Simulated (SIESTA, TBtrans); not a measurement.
# Green-function transport: 13 atomic layers of AlP(001), P-terminated, between Fe(100) leads (partly relaxed at zero bias, lead layers held), part 2 of 3

Aim: how much does the transmission of 13 atomic layers of AlP(001), P-terminated, between Fe(100) leads (partly relaxed at zero bias, lead layers held) hang on the level of theory, and what does each level cost? The current runs along the third cell vector; the first and last atoms are layers of the leads.

SIESTA 5.4.2 and TBtrans 5.4.2; PBE, numerical atomic orbitals (DZP), PseudoDojo norm-conserving files converted to PSML; other levels are named step by step (the session's first sound run).

So far. Step 3 (One principal layer of the lead): SIESTA lists orbital radii in bohr. The longest on the lead's atoms, 6.58 bohr, is 3.48 Å, so two such orbitals overlap up to 6.96 Å; the nearest atoms of layers two apart are 10.11 Å apart. The projectors of the pseudopotentials let the Hamiltonian reach a little farther than the overlap. Step 4 (Self-consistent junction, 0 V, case PBE, DZP, periodic): This run is periodic; the leads' self-energies come in only at the next step.

**5. Transmission at zero bias, case PBE, DZP, periodic**

This step: PBE, numerical atomic orbitals (DZP), PseudoDojo norm-conserving files converted to PSML; Hamiltonian of the periodic cell between leads' self-energies (TBtrans 5.4.2).

With the Hamiltonian fixed, the transmission follows on an energy grid along the real axis; no further self-consistency is needed.

Contents of TBT.fdf:

```
TS.Voltage 0 eV
TBT.HS DEV.TSHS
%block TBT.k
  8 0 0 0.0
  0 8 0 0.0
  0 0 1 0.0
%endblock TBT.k
%block TBT.Contour.line
  from -1.02 eV to 1.02 eV
  delta 0.04 eV
  method mid-rule
%endblock TBT.Contour.line
TBT.T.Bulk true
TBT.DOS.Gf true
TBT.T.Eig 3
TBT.Elecs.Eta 0.0001 eV
%include DEV.fdf
```

Launch:

```bash
OMP_NUM_THREADS=1 mpirun -n 4 tbtrans TBT.fdf > periodic.tbt0.out
```

Elapsed: 14 min, on 4 MPI ranks of Arm Neoverse V2, shared host; peak memory 0.35 GiB.

This step gave:

```
transmission of spin up   : 6.38e-4
transmission of spin down : 3.76e-4
open channels, spin up    : 4.151
open channels, spin down  : 1.904
conductance               : 9.32e-4 G₀
conductance per area      : 4.51e11 S/m²
```

Each spin. The transmission by energy, zero at the Fermi level:

```
energy (eV)       up     down
     -1.000  0.00200  0.00193
     -0.960  0.00406  0.00146
     -0.920  0.00556   8.7e-4
     -0.880  0.00326   6.4e-4
     -0.840  0.00220   6.2e-4
     -0.800  0.00170   5.5e-4
     -0.720  0.00112   6.6e-4
     -0.680   9.8e-4   7.1e-4
     -0.640   8.6e-4   6.9e-4
     -0.560  0.00113   7.1e-4
     -0.520   6.0e-4   6.9e-4
     -0.440   5.9e-4   5.7e-4
     -0.400   5.6e-4   5.4e-4
     -0.360   5.6e-4   5.0e-4
     -0.280   6.0e-4   7.3e-4
     -0.240   6.7e-4  0.00149
     -0.200   7.1e-4  0.00621
     -0.120   6.8e-4  0.00462
     -0.080   6.4e-4  0.00250
     -0.040   5.9e-4  0.00128
      0.000   6.4e-4   3.8e-4
      0.040   8.2e-4   2.8e-4
      0.080  0.00105  0.00252
      0.120   9.4e-4   0.0215
      0.200   4.7e-4  0.00108
      0.240   5.8e-4   1.7e-4
      0.280   5.7e-4   1.7e-4
      0.360   7.8e-4  0.00155
      0.400   9.2e-4   8.7e-4
      0.440  0.00127   6.8e-4
      0.520  0.00508   0.0161
      0.560   0.0159  0.00472
      0.640  0.00259  0.00416
      0.680  0.00207  0.00551
      0.720  0.00244  0.00499
      0.800  0.00891   0.0204
      0.840   0.0408   0.0306
      0.880   0.0469   0.0397
      0.960   0.0296   0.0744
      1.000   0.0335   0.0443
```

At the mean Fermi level; k in fractions of b1, b2. Transmission by k, spin up:

```
    k1     k2   weight         t
-0.375      0  0.03125   3.48e-4
 -0.25      0  0.03125   5.38e-4
-0.125      0  0.03125   2.70e-4
     0      0  0.01562   0.01273
   0.5      0  0.01562   2.93e-4
-0.375  0.125  0.03125   4.91e-5
 -0.25  0.125  0.03125   6.23e-5
-0.125  0.125  0.03125   2.84e-4
     0  0.125  0.03125   2.84e-4
 0.125  0.125  0.03125   2.84e-4
  0.25  0.125  0.03125   6.23e-5
 0.375  0.125  0.03125   4.91e-5
   0.5  0.125  0.03125   2.37e-5
-0.375   0.25  0.03125   7.32e-5
 -0.25   0.25  0.03125   8.38e-4
-0.125   0.25  0.03125   6.90e-5
     0   0.25  0.03125   5.48e-4
 0.125   0.25  0.03125   6.90e-5
  0.25   0.25  0.03125   8.38e-4
 0.375   0.25  0.03125   7.32e-5
   0.5   0.25  0.03125   2.57e-5
-0.375  0.375  0.03125  0.002002
 -0.25  0.375  0.03125   6.76e-5
-0.125  0.375  0.03125   5.67e-5
     0  0.375  0.03125   3.96e-4
 0.125  0.375  0.03125   5.67e-5
  0.25  0.375  0.03125   6.76e-5
 0.375  0.375  0.03125  0.002002
   0.5  0.375  0.03125   7.18e-4
-0.375    0.5  0.03125   8.95e-4
 -0.25    0.5  0.03125   2.49e-5
-0.125    0.5  0.03125   2.32e-5
     0    0.5  0.01562   3.20e-4
   0.5    0.5  0.01562  0.005307
```

Mulliken DOS an atom, spin up over height of the atomic layer and energy from the Fermi level.

log10 of the mean of each cell in states/eV. Values, 12 rows by 16 columns:
```
 0.3 -0.7 -1.0 -1.2 -1.3 -1.4 -1.2 -1.4 -1.2 -1.4 -1.3 -1.2 -1.0 -0.8 -0.7 -0.6
 0.2 -0.6 -0.8 -1.2 -1.4 -1.6 -1.4 -1.7 -1.4 -1.7 -1.5 -1.3 -0.9 -0.7 -0.7 -0.5
 0.2 -0.7 -0.9 -1.3 -1.6 -1.8 -1.7 -2.0 -1.7 -1.9 -1.6 -1.3 -0.9 -0.7 -0.7 -0.5
 0.2 -0.8 -1.1 -1.4 -1.8 -2.1 -2.3 -2.5 -2.2 -2.2 -1.8 -1.5 -1.2 -0.8 -0.7 -0.5
 0.1 -0.5 -0.8 -1.2 -1.7 -2.0 -2.3 -2.5 -2.3 -2.1 -1.7 -1.2 -0.9 -0.5 -0.4 -0.1
 0.0 -0.3 -0.8 -1.1 -1.7 -2.1 -2.3 -2.5 -2.4 -2.1 -1.8 -1.2 -0.9 -0.4 -0.3 -0.1
 0.2 -0.3 -0.9 -1.2 -1.8 -2.2 -2.4 -2.6 -2.5 -2.2 -1.8 -1.3 -1.0 -0.4 -0.2  0.1
 0.4 -0.2 -0.9 -1.2 -1.8 -2.2 -2.4 -2.6 -2.5 -2.2 -1.9 -1.3 -1.0 -0.3 -0.1  0.1
 0.7 -0.1 -0.8 -1.2 -1.9 -2.2 -2.5 -2.6 -2.6 -2.3 -1.9 -1.4 -1.0 -0.2  0.0  0.0
 0.5 -0.1 -0.8 -1.3 -1.8 -2.1 -2.5 -2.6 -2.5 -2.2 -1.8 -1.4 -1.0 -0.1  0.1  0.2
 0.4  0.0 -0.8 -1.2 -1.7 -2.0 -2.3 -2.4 -2.4 -2.0 -1.7 -1.3 -0.9  0.0  0.2  0.3
 0.6  0.1 -0.8 -1.1 -1.6 -1.9 -2.2 -2.2 -2.2 -1.9 -1.6 -1.2 -0.8  0.0  0.5  0.7
```
Columns: height of the atomic layer (Å) from 9.23 to 32.4 (not evenly spaced); rows upwards: energy from the Fermi level (eV) from -1 to 1.

At the mean Fermi level; k in fractions of b1, b2. Transmission by k, spin down:

```
    k1     k2   weight         t
-0.375      0  0.03125   9.55e-4
 -0.25      0  0.03125  0.001891
-0.125      0  0.03125   1.31e-4
     0      0  0.01562   6.30e-4
   0.5      0  0.01562  0.002152
-0.375  0.125  0.03125   7.13e-5
 -0.25  0.125  0.03125   5.64e-5
-0.125  0.125  0.03125   9.65e-5
     0  0.125  0.03125   9.30e-5
 0.125  0.125  0.03125   9.65e-5
  0.25  0.125  0.03125   5.64e-5
 0.375  0.125  0.03125   7.13e-5
   0.5  0.125  0.03125   1.05e-4
-0.375   0.25  0.03125   2.47e-6
 -0.25   0.25  0.03125   3.88e-5
-0.125   0.25  0.03125   3.98e-5
     0   0.25  0.03125  0.001885
 0.125   0.25  0.03125   3.98e-5
  0.25   0.25  0.03125   3.88e-5
 0.375   0.25  0.03125   2.47e-6
   0.5   0.25  0.03125   4.05e-4
-0.375  0.375  0.03125   1.60e-5
 -0.25  0.375  0.03125   2.99e-6
-0.125  0.375  0.03125   5.89e-5
     0  0.375  0.03125   9.63e-4
 0.125  0.375  0.03125   5.89e-5
  0.25  0.375  0.03125   2.99e-6
 0.375  0.375  0.03125   1.60e-5
   0.5  0.375  0.03125   4.49e-4
-0.375    0.5  0.03125  0.001081
 -0.25    0.5  0.03125   2.68e-4
-0.125    0.5  0.03125   9.49e-5
     0    0.5  0.01562  0.002374
   0.5    0.5  0.01562   7.24e-4
```

Mulliken DOS an atom, spin down over height of the atomic layer and energy from the Fermi level.

log10 of the mean of each cell in states/eV. Values, 12 rows by 16 columns:
```
 0.1 -0.2 -0.9 -1.0 -1.2 -1.3 -1.1 -1.3 -1.1 -1.4 -1.2 -1.0 -0.8 -0.2 -0.1  0.0
-0.1 -0.3 -0.9 -1.0 -1.4 -1.7 -1.6 -1.8 -1.6 -1.8 -1.4 -1.1 -0.9 -0.4 -0.3 -0.2
-0.3 -0.2 -0.7 -0.9 -1.4 -1.9 -1.8 -2.0 -1.8 -2.0 -1.6 -1.1 -0.9 -0.4  0.0  0.2
-0.5 -0.4 -1.0 -1.2 -1.8 -2.2 -2.3 -2.5 -2.3 -2.3 -1.9 -1.3 -1.0 -0.4 -0.5 -0.3
-0.4 -0.3 -0.7 -0.9 -1.7 -2.0 -2.3 -2.7 -2.6 -2.3 -1.9 -1.2 -0.9 -0.4 -0.7  0.0
-0.2 -0.3 -0.7 -0.9 -1.7 -2.0 -2.2 -2.3 -2.1 -1.9 -1.5 -0.7 -0.4 -0.1 -0.2 -0.1
 0.6  0.4 -0.3 -0.6 -1.2 -1.4 -1.8 -2.2 -2.1 -1.8 -1.5 -0.9 -0.6  0.0 -0.2 -0.1
 0.7 -0.1 -0.8 -1.1 -1.7 -2.1 -2.4 -2.6 -2.3 -2.1 -1.7 -1.1 -0.9 -0.1 -0.2 -0.1
 0.5 -0.2 -0.8 -1.1 -1.8 -2.1 -2.4 -2.5 -2.4 -2.1 -1.9 -1.3 -1.0 -0.3 -0.2  0.0
 0.2 -0.2 -0.9 -1.2 -1.7 -2.0 -2.3 -2.4 -2.3 -2.0 -1.7 -1.2 -0.9 -0.2  0.3  0.5
 0.3 -0.2 -0.9 -1.1 -1.6 -1.9 -2.2 -2.4 -2.3 -2.0 -1.7 -1.2 -0.9 -0.2  0.1  0.4
 0.2 -0.2 -1.0 -1.3 -1.7 -2.0 -2.3 -2.5 -2.3 -2.0 -1.8 -1.3 -1.0 -0.2  0.2  0.4
```
Columns: height of the atomic layer (Å) from 9.23 to 32.4 (not evenly spaced); rows upwards: energy from the Fermi level (eV) from -1 to 1.

Each spin. Table of open channels of the lead by energy, zero at the Fermi level:

```
energy (eV)    up  down
     -1.000  5.86  4.54
     -0.920  5.67  4.90
     -0.880  5.58  5.72
     -0.800  5.20  5.10
     -0.720  4.96  5.23
     -0.640  5.02  5.47
     -0.600  4.90  5.10
     -0.520  4.71  3.98
     -0.440  4.46  3.67
     -0.360  4.28  3.36
     -0.320  4.28  3.04
     -0.240  4.59  2.40
     -0.160  4.21  2.09
     -0.120  4.34  2.03
     -0.040  3.96  1.90
      0.000  4.15  1.90
      0.040  4.03  1.84
      0.120  3.17  1.78
      0.160  2.86  1.47
      0.240  2.23  1.34
      0.320  2.24  1.47
      0.360  2.02  1.47
      0.440  1.95  1.66
      0.520  2.17  1.81
      0.600  2.17  2.31
      0.640  2.17  2.31
      0.720  2.17  2.31
      0.800  2.17  2.56
      0.880  2.17  2.81
      0.920  2.17  3.18
      1.000  2.17  3.99
```

Each spin; device region. The density of states by energy, zero at the Fermi level; read off at these points; values in states/eV:

```
energy (eV)    up  down
     -1.000  29.2  13.0
     -0.920  26.2  17.1
     -0.880  45.2  16.3
     -0.800  18.8  15.7
     -0.720  18.1  17.3
     -0.640  17.3  17.6
     -0.600  17.2  18.4
     -0.520  16.2  11.4
     -0.440  18.2  12.8
     -0.400  21.0  14.9
     -0.360  20.1  17.7
     -0.320  15.1  17.3
     -0.240  11.7  24.4
     -0.160  10.2  21.8
     -0.120  9.99  43.6
     -0.040  8.52  12.6
      0.000  7.90  6.93
      0.040  7.64  6.12
      0.120  8.15  12.9
      0.160  7.93  6.08
      0.240  9.05  4.32
      0.320  7.88  3.70
      0.360  6.54  4.56
      0.440  5.12  3.91
      0.520  5.19  8.25
      0.600  7.16  5.94
      0.640  5.49  15.5
      0.720  5.45  6.65
      0.800  6.93  6.57
      0.840  8.94  6.63
      0.880  6.89  12.5
      0.920  6.17  9.08
      1.000  5.99  13.8
```

Table of eigenchannel transmission by energy, zero at the Fermi level:

```
energy (eV)  channel 1 up  channel 2 up  channel 3 up  channel 1 down  channel 2 down  channel 3 down
     -1.000       0.00190        8.9e-5        3.9e-6         0.00191          2.2e-5          9.8e-7
     -0.920       0.00537        1.9e-4        3.2e-6          8.2e-4          4.3e-5          3.2e-6
     -0.840       0.00203        1.7e-4        2.5e-6          5.3e-4          8.0e-5          5.9e-6
     -0.760       0.00127        8.5e-5        2.3e-6          4.3e-4          9.8e-5          7.0e-6
     -0.680        9.2e-4        5.5e-5        3.7e-6          6.3e-4          7.9e-5          6.9e-6
     -0.600        7.8e-4        4.5e-5        3.9e-6          6.1e-4          6.9e-5          7.1e-6
     -0.520        5.5e-4        4.5e-5        3.1e-6          6.1e-4          6.7e-5          4.2e-6
     -0.440        5.4e-4        4.6e-5        4.7e-6          5.0e-4          6.4e-5          4.6e-6
     -0.360        5.1e-4        4.9e-5        5.1e-6          4.5e-4          3.8e-5          5.3e-6
     -0.280        5.5e-4        4.6e-5        6.0e-6          6.6e-4          5.8e-5          6.3e-6
     -0.200        6.6e-4        4.1e-5        6.1e-6         0.00614          6.1e-5          5.8e-6
     -0.120        6.4e-4        2.8e-5        7.3e-6         0.00455          5.6e-5          4.3e-6
     -0.040        5.5e-4        3.3e-5        1.1e-5         0.00124          4.3e-5          9.6e-7
      0.000        5.9e-4        3.6e-5        9.3e-6          3.4e-4          3.3e-5          1.4e-6
      0.040        7.7e-4        3.9e-5        7.7e-6          2.5e-4          2.7e-5          1.7e-6
      0.120        8.9e-4        4.5e-5        2.1e-6          0.0215          3.9e-5          2.4e-6
      0.200        4.3e-4        4.3e-5        1.6e-6         0.00107          1.2e-5          4.5e-7
      0.280        5.2e-4        5.2e-5        8.4e-7          1.7e-4          6.5e-6          3.8e-7
      0.360        7.1e-4        6.8e-5        4.0e-7         0.00155          4.6e-6          3.4e-7
      0.440       0.00121        5.9e-5        2.3e-7          6.8e-4          3.9e-6          2.3e-7
      0.520       0.00500        8.0e-5        5.0e-7          0.0161          1.3e-5          2.3e-6
      0.600       0.00591        1.1e-4        8.1e-7          0.0105          2.3e-5          3.7e-6
      0.680       0.00192        1.6e-4        1.4e-6         0.00548          2.9e-5          6.5e-6
      0.760       0.00364        2.3e-4        2.0e-6          0.0107          4.5e-5          1.2e-5
      0.840        0.0405        3.5e-4        2.9e-6          0.0305          7.8e-5          2.2e-5
      0.920        0.0268        5.7e-4        4.3e-6          0.0518          1.6e-4          4.9e-5
      1.000        0.0328        7.1e-4        6.7e-6          0.0438          4.2e-4          5.2e-5
```

The conductance is 9.3e-4 G0. That is a thermal mean; T at the Fermi level itself gives 5.1e-4 G0, and T(E) is not smooth near it. The layers next to the electrodes carry up to 3.7 times the density of states of their neighbours, as a mean over the energy window, which a clean join to the bulk electrodes would not give, so these densities of states aren't the junction's own. In two junctions of this kind that were run again with their own Hamiltonian in the electrode layers, the excess vanished and the conductance moved by 4 and 5 % (one of them with a smaller broadening too); single k-points can move more. By hand: With G0 = 2e²/h = 77.48 µS, G = 9.3e-4 × 77.48 µS = 0.0722 µS, a resistance of 13.8 MΩ a cell. Per area that is a resistance of 2.22 Ω µm². The largest transmission for spin up lies at normal incidence, 0.013. The largest transmission for spin down lies at k = (0.00, 0.50), 0.0024.

**6. Self-consistent junction, 0 V, case basis SZP**

This step: PBE, numerical atomic orbitals (SZP), PseudoDojo norm-conserving files converted to PSML; periodic run of the junction (SIESTA 5.4.2).

Changed here: basis SZP. A smaller basis is cheaper as a rule and a larger one more complete; the conductance shows what that is worth. The electrode was run again at this level first.

Contents of DEV.fdf:

```
SystemLabel DEV
NumberOfAtoms 47
NumberOfSpecies 3
%block ChemicalSpeciesLabel
  1 26 Fe
  2 15 P
  3 13 Al
%endblock ChemicalSpeciesLabel
LatticeConstant 1.0 Ang
%block LatticeVectors
  4.002224 0.000000 0.000000
  0.000000 4.002224 0.000000
  0.000000 0.000000 41.660825
%endblock LatticeVectors
AtomicCoordinatesFormat Ang
%block AtomicCoordinatesAndAtomicSpecies
  0.000000 0.000000 0.707500 1
  2.001112 2.001112 0.707500 1
  2.001112 0.000000 2.122500 1
  0.000000 2.001112 2.122500 1
  0.000000 0.000000 3.537500 1
  2.001112 2.001112 3.537500 1
  2.001112 0.000000 4.952500 1
  0.000000 2.001112 4.952500 1
  0.000000 0.000000 6.367500 1
  2.001112 2.001112 6.367500 1
  2.001112 0.000000 7.782500 1
  0.000000 2.001112 7.782500 1
  0.000000 -0.000000 9.228246 1
  2.001112 2.001112 9.236173 1
  2.001112 0.000000 10.686308 1
  -0.000000 2.001112 10.622197 1
  0.000000 0.000000 11.754980 2
  2.001112 0.000000 13.291187 3
  2.001112 2.001112 14.657321 2
  0.000000 2.001112 16.036652 3
  -0.000000 -0.000000 17.405916 2
  2.001112 -0.000000 18.766748 3
  2.001112 2.001112 20.122673 2
  -0.000000 2.001112 21.479320 3
  -0.000000 0.000000 22.839676 2
  2.001112 -0.000000 24.209003 3
  2.001112 2.001112 25.586925 2
  -0.000000 2.001112 26.950588 3
  0.000001 0.000001 28.481957 2
  2.001119 -0.000008 29.601807 1
  0.000007 2.001104 29.539170 1
  -0.000009 0.000000 31.002391 1
  2.001032 2.001108 30.979790 1
  2.001049 0.000063 32.423991 1
  -0.000413 2.001626 32.433206 1
  0.000000 0.000000 33.878325 1
  2.001112 2.001112 33.878325 1
  2.001112 0.000000 35.293325 1
  0.000000 2.001112 35.293325 1
  0.000000 0.000000 36.708325 1
  2.001112 2.001112 36.708325 1
  2.001112 0.000000 38.123325 1
  0.000000 2.001112 38.123325 1
  0.000000 0.000000 39.538325 1
  2.001112 2.001112 39.538325 1
  2.001112 0.000000 40.953325 1
  0.000000 2.001112 40.953325 1
%endblock AtomicCoordinatesAndAtomicSpecies
%block DM.InitSpin
  1 2.50
  2 2.50
  3 2.50
  4 2.50
  5 2.50
  6 2.50
  7 2.50
  8 2.50
  9 2.50
  10 2.50
  11 2.50
  12 2.50
  13 2.50
  14 2.50
  15 2.50
  16 2.50
  30 2.50
  31 2.50
  32 2.50
  33 2.50
  34 2.50
  35 2.50
  36 2.50
  37 2.50
  38 2.50
  39 2.50
  40 2.50
  41 2.50
  42 2.50
  43 2.50
  44 2.50
  45 2.50
  46 2.50
  47 2.50
%endblock DM.InitSpin
XC.Functional GGA
XC.Authors PBE
PAO.BasisSize SZP
PAO.EnergyShift 0.01 Ry
PAO.SplitNorm 0.15
Mesh.Cutoff 300 Ry
ElectronicTemperature 300 K
Spin polarized
MaxSCFIterations 200
SCF.MustConverge true
SCF.DM.Tolerance 0.0001
SCF.H.Tolerance 0.001 eV
SCF.Mixer.Method Pulay
SCF.Mixer.Weight 0.05
SCF.Mixer.History 10
WriteMullikenPop 1
%block kgrid.MonkhorstPack
  6 0 0 0.0
  0 6 0 0.0
  0 0 2 0.0
%endblock kgrid.MonkhorstPack
%block TS.Elecs
  Left
  Right
%endblock TS.Elecs
%block TS.Elec.Left
  HS ELEC.TSHS
  DM-init bulk
  chemical-potential Left
  semi-inf-direction -A3
  electrode-position 1
  bulk true
  Eta 0.0001 eV
  Out-of-core true
  tbt.Out-of-core false
%endblock TS.Elec.Left
%block TS.Elec.Right
  HS ELEC.TSHS
  DM-init bulk
  chemical-potential Right
  semi-inf-direction +A3
  electrode-position end -1
  bulk true
  Eta 0.0001 eV
  Out-of-core true
  tbt.Out-of-core false
%endblock TS.Elec.Right
%block TS.ChemPots
  Left
  Right
%endblock TS.ChemPots
%block TS.ChemPot.Left
  mu V/2
  contour.eq
    begin
      C-Left
      T-Left
    end
%endblock TS.ChemPot.Left
%block TS.Contour.C-Left
  part circle
  from -110.0 eV + V/2 to -10 kT + V/2
  points 40
  method g-legendre
%endblock TS.Contour.C-Left
%block TS.Contour.T-Left
  part tail
  from prev to inf
  points 10
  method g-fermi
%endblock TS.Contour.T-Left
%block TS.ChemPot.Right
  mu -V/2
  contour.eq
    begin
      C-Right
      T-Right
    end
%endblock TS.ChemPot.Right
%block TS.Contour.C-Right
  part circle
  from -110.0 eV - V/2 to -10 kT - V/2
  points 40
  method g-legendre
%endblock TS.Contour.C-Right
%block TS.Contour.T-Right
  part tail
  from prev to inf
  points 10
  method g-fermi
%endblock TS.Contour.T-Right
TS.Elecs.Neglect.Principal true
TS.Contours.Eq.Pole 2.5 eV
%block TS.Contours.nEq
  neq
%endblock TS.Contours.nEq
%block TS.Contour.nEq.neq
  part line
  from -|V|/2 - 5 kT to |V|/2 + 5 kT
  delta 0.02 eV
  method mid-rule
%endblock TS.Contour.nEq.neq
Diag.ParallelOverK true
SaveElectrostaticPotential true
DM.UseSaveDM true
SolutionMethod diagon
TS.HS.Save true
```

Launch:

```bash
OMP_NUM_THREADS=1 mpirun -n 4 siesta DEV.fdf > szp.scf0.out
```

The job ended after 31 min (4 MPI ranks; peak memory 1.6 GiB).

Numbers from this step:

```
free energy  : -117608.9413 eV
Fermi energy : -4.132 eV
orbitals     : 559
```

(Continued in part 3 of 3.)

[Logs are printed without paths, hosts, clocks, repeated set-up lines and the standing remarks that a program may print on its own settings, such as how far it seeks lower states.]

[Hosts, paths, dates, database ids (printed as entryN), source tags and the programs' standing remarks are cut or masked in the printed files.]
